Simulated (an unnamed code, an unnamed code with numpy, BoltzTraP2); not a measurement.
# Strain and the band edges of KRbF2 (invented, CuAu-ordered zincblende type), part 2 of 2

What does a small strain do to the gap and valleys of KRbF2 (invented, CuAu-ordered zincblende type)? The cell was relaxed beforehand at this level; its volume lies 1.6 % over that of the starting entry.

unnamed code; DFT PBE, scalar-relativistic, plane waves, PAW.

So far. Step 5 (Strained cell: uniform, -0.5 %): The pressure is 0.30 GPa.

## 8. Strained cell: along z, +0.5 %

A stretch along z gives the potentials and stresses for that axis.

The cell differs from the one that the last finished run ended in (a 4.309 → 4.330 Å, c 6.104 → 6.134 Å).

The input, input.yaml:

```yaml
crystal:
  lattice:
    - [4.3304147002, 0.0, 0.0]
    - [0.0, 4.3304147002, 0.0]
    - [0.0, 0.0, 6.134329825]
  atoms:
    - { symbol: K, position: [0.0, 0.0, 0.0] }
    - { symbol: Rb, position: [0.5, 0.5, 0.5] }
    - { symbol: F, position: [0.0, 0.5, 0.2340557147] }
    - { symbol: F, position: [0.5, 0.0, 0.7659442853] }
kpoints:
  mp_grid: { grid: [4, 4, 4] }
hamiltonian:
  xc: pbe
scf:
  occupations: { method: gaussian, width: 0.01 }
  n_extra_bands: 7
output:
  forces: true
  stress: true
  eigenvalues: true
  eigenstates: { kpoints: [[0.0, 0.0, 0.0], [0.5, 0.5, 0.0]] }
  write_potential: true
  volumetric_format: npy
relax:
  adjacent_minimum: "off"
  f_tol: 0.002
  max_steps: 30
```

Launch:

```console
dft run input.yaml --threads 2 --pin off --max-ram 5120MiB --backend cpu --events-out ev --progress --plain --runs-dir out
```

Numbers of over 12 decimals in the logs are rounded to 6 here.

The log of the run:

```text
[...]
Crystal: 4 atoms, lattice volume = 115.034 Å³
Basis set: ecut = 420 eV, 2245 PW (Γ), exchange–correlation on 60×60×90 points (8 copies of the dense FFT grid, shifted against one another)
Bands: 23, of which v1, the nominal top of the filled ones, is band 16 counted from 1 (15 counted from 0)
Symmetry: 8 space group operations
[...]
k-point 17: bands = [... 12 lower, -0.5844, -0.4390, -0.3758, -0.3758, 7.3248, 7.5115, 7.5115, 8.2085, ... 3 higher]
--- Relaxed structure (3 steps of the walk, 2 accepted, 0 SCFs on fresh bases) ---
  F+E_penalty+E_count = -6426.72123910 eV   max|allowed force component| = 2.193e-5 eV/Å
  atoms:
    - { symbol: K, position: [0, 0.0, 0.0] }
    - { symbol: Rb, position: [0.5, 0.5, 0.500000] }
    - { symbol: F, position: [0, 0.5, 0.234221] }
    - { symbol: F, position: [0.5, 0.0, 0.765779] }
[key lines of the parts left out:]
SCF converged after 4 iterations
Free energy (F): -6426.721239 eV
Fermi energy:    2.085717 eV
P = ⅓ Tr σ = -0.0877 GPa (-0.877 kbar)
```

Elapsed: 7.3 s, on 2 threads of Arm Neoverse V2, shared host; peak memory 0.34 GiB.

From the run's Fermi level; bands 1 to 16 are filled. Levels at the listed points:

| k1 | k2 | k3 | band 14 (eV) | band 15 (eV) | band 16 (eV) | band 17 (eV) | band 18 (eV) | band 19 (eV) |
| --- | --- | --- | --- | --- | --- | --- | --- | --- |
| 0 | 0 | 0 | -2.681 | -2.465 | -2.465 | 2.369 | 5.339 | 5.378 |
| 0.5 | 0.5 | 0 | -2.467 | -2.467 | -2.369 | 5.012 | 5.433 | 5.433 |

## 9. Strained cell: along z, -0.5 %

The same strain reversed: the difference of the two runs gives the linear term.

The cell differs from the one that the last finished run ended in (c 6.134 → 6.073 Å).

Edit input.yaml of step 8 so:

```diff
@@ -4,3 +4,3 @@
     - [0.0, 4.3304147002, 0.0]
-    - [0.0, 0.0, 6.134329825]
+    - [0.0, 0.0, 6.0732917173]
   atoms:
```

The log of the run:

```text
[...]
Crystal: 4 atoms, lattice volume = 113.889 Å³
Basis set: ecut = 420 eV, 2221 PW (Γ), exchange–correlation on 60×60×90 points (8 copies of the dense FFT grid, shifted against one another)
Bands: 23, of which v1, the nominal top of the filled ones, is band 16 counted from 1 (15 counted from 0)
Symmetry: 8 space group operations
[...]
k-point 17: bands = [... 12 lower, -0.5406, -0.3922, -0.3238, -0.3238, 7.4006, 7.5830, 7.5830, 8.2937, ... 3 higher]
--- Relaxed structure (3 steps of the walk, 3 accepted, 0 SCFs on fresh bases) ---
  F+E_penalty+E_count = -6426.72114527 eV   max|allowed force component| = 1.123e-5 eV/Å
  atoms:
    - { symbol: K, position: [0, 0.0, 0] }
    - { symbol: Rb, position: [0.5, 0.5, 0.5] }
    - { symbol: F, position: [0, 0.5, 0.233880] }
    - { symbol: F, position: [0.5, 0.0, 0.766120] }
[key lines of the parts left out:]
SCF converged after 4 iterations
Free energy (F): -6426.721145 eV
Fermi energy:    2.148734 eV
P = ⅓ Tr σ = 0.0978 GPa (0.978 kbar)
```

Run time: 7 s. Hardware: 2 threads; peak memory 0.34 GiB; 14 s of CPU time.

From the run's Fermi level; bands 1 to 16 are filled. Levels at the listed points:

| k1 | k2 | k3 | band 14 (eV) | band 15 (eV) | band 16 (eV) | band 17 (eV) | band 18 (eV) | band 19 (eV) |
| --- | --- | --- | --- | --- | --- | --- | --- | --- |
| 0 | 0 | 0 | -2.702 | -2.479 | -2.479 | 2.381 | 5.367 | 5.406 |
| 0.5 | 0.5 | 0 | -2.479 | -2.479 | -2.381 | 5.012 | 5.441 | 5.441 |

## 10. Deformation potentials

Levels of different cells share no zero. Differences between bands need none; single edges are taken against the potential at the nuclei and a deep semicore band.

This step: DFT PBE, scalar-relativistic, plane waves, PAW (unnamed code with numpy post-processing).

This step gave:

| Item | Value |
| --- | --- |
| modulus for uniform scaling (Voigt) | 18.7 GPa |
| conduction volume potential | 0.915 eV, from the deepest semicore band |
| valence volume potential | 3.186 eV, from the deepest semicore band |
| longitudinal constants | 25.7, 25.7, 20 GPa, along x, y and z of the run's Cartesian frame, ions relaxed |
| effective acoustic potentials | 0.91, 3.18 eV, electrons and holes, as the scattering model takes them: the volume part, with a shear part where a uniaxial potential or b and d were obtained; below cubic symmetry the r.m.s. over the strain directions that were run, each counted once |
| bulk modulus | 18.7 GPa |
| volume deformation potential of the gap | -2.271 eV, dE_gap/dlnV |
| pressure coefficient of the gap | 121.8 meV/GPa |

Central differences at +-0.005; hydro per unit volume strain; mean over a degenerate set; potential at the nuclei: smooth potential under a Gaussian of 0.2 Å, mean over atoms; neither reference gives absolute potentials. Deformation, by row:

| strain | band | point | kx (Å⁻¹) | ky (Å⁻¹) | kz (Å⁻¹) | dE/d(strain), from the electrostatic potential at the nuclei (eV) | the same from the deepest semicore band (eV) | lowest branch less the mean (eV) | highest branch less the mean (eV) |
| --- | --- | --- | --- | --- | --- | --- | --- | --- | --- |
| hydro | conduction | Γ | 0 | 0 | 0 | -0.841 | 0.915 | - | - |
| hydro | valence | M | -0.725 | -0.725 | 0 | 1.43 | 3.186 | - | - |
| xx | conduction | Γ | 0 | 0 | 0 | -0.832 | 1.092 | - | - |
| xx | valence | M | -0.725 | -0.725 | 0 | 1.388 | 3.312 | - | - |
| zz | conduction | Γ | 0 | 0 | 0 | -0.849 | 0.684 | - | - |
| zz | valence | M | -0.725 | -0.725 | 0 | 1.506 | 3.039 | - | - |

One per cent more volume, by uniform scaling, moves the gap of 4.75 eV by -23 meV.

## 11. Results

```json
{
 "modulus for uniform scaling (Voigt)": "18.7 GPa",
 "conduction volume potential": "0.915 eV, from the deepest semicore band",
 "valence volume potential": "3.186 eV, from the deepest semicore band",
 "longitudinal constants": "25.7, 25.7, 20 GPa, along x, y and z of the run's Cartesian frame, ions relaxed",
 "effective acoustic potentials": "0.91, 3.18 eV, electrons and holes, as the scattering model takes them: the volume part, with a shear part where a uniaxial potential or b and d were obtained; below cubic symmetry the r.m.s. over the strain directions that were run, each counted once",
 "bulk modulus": "18.7 GPa",
 "volume deformation potential of the gap": "-2.271 eV, dE_gap/dlnV",
 "pressure coefficient of the gap": "121.8 meV/GPa"
}
```

The gap changes by -2.27 eV per unit of uniform volume strain, and by 122 meV per GPa of hydrostatic pressure. Uniform shrinking of the cell opens the gap. Differences between bands need no reference. Shifts of a single edge depend on the reference, and neither one used here is absolute. Spin–orbit coupling is left out, which can shift and split bands of the heavier elements. The structure was built on a prototype and is not known to exist; its stability against other structures was not tested. Heavy hole masses rest on level differences of a few meV, which the changing plane-wave count disturbs at this cutoff; they can be off by a quarter.

[Launcher and loader lines and one remark on files are left out of these logs.]

[Logs are printed without paths, hosts, clocks, repeated set-up lines and the standing remarks that a program may print on its own settings, such as how far it seeks lower states.]

[Hosts, paths, dates, database ids (printed as entryN), source tags and the programs' standing remarks are cut or masked in the printed files.]
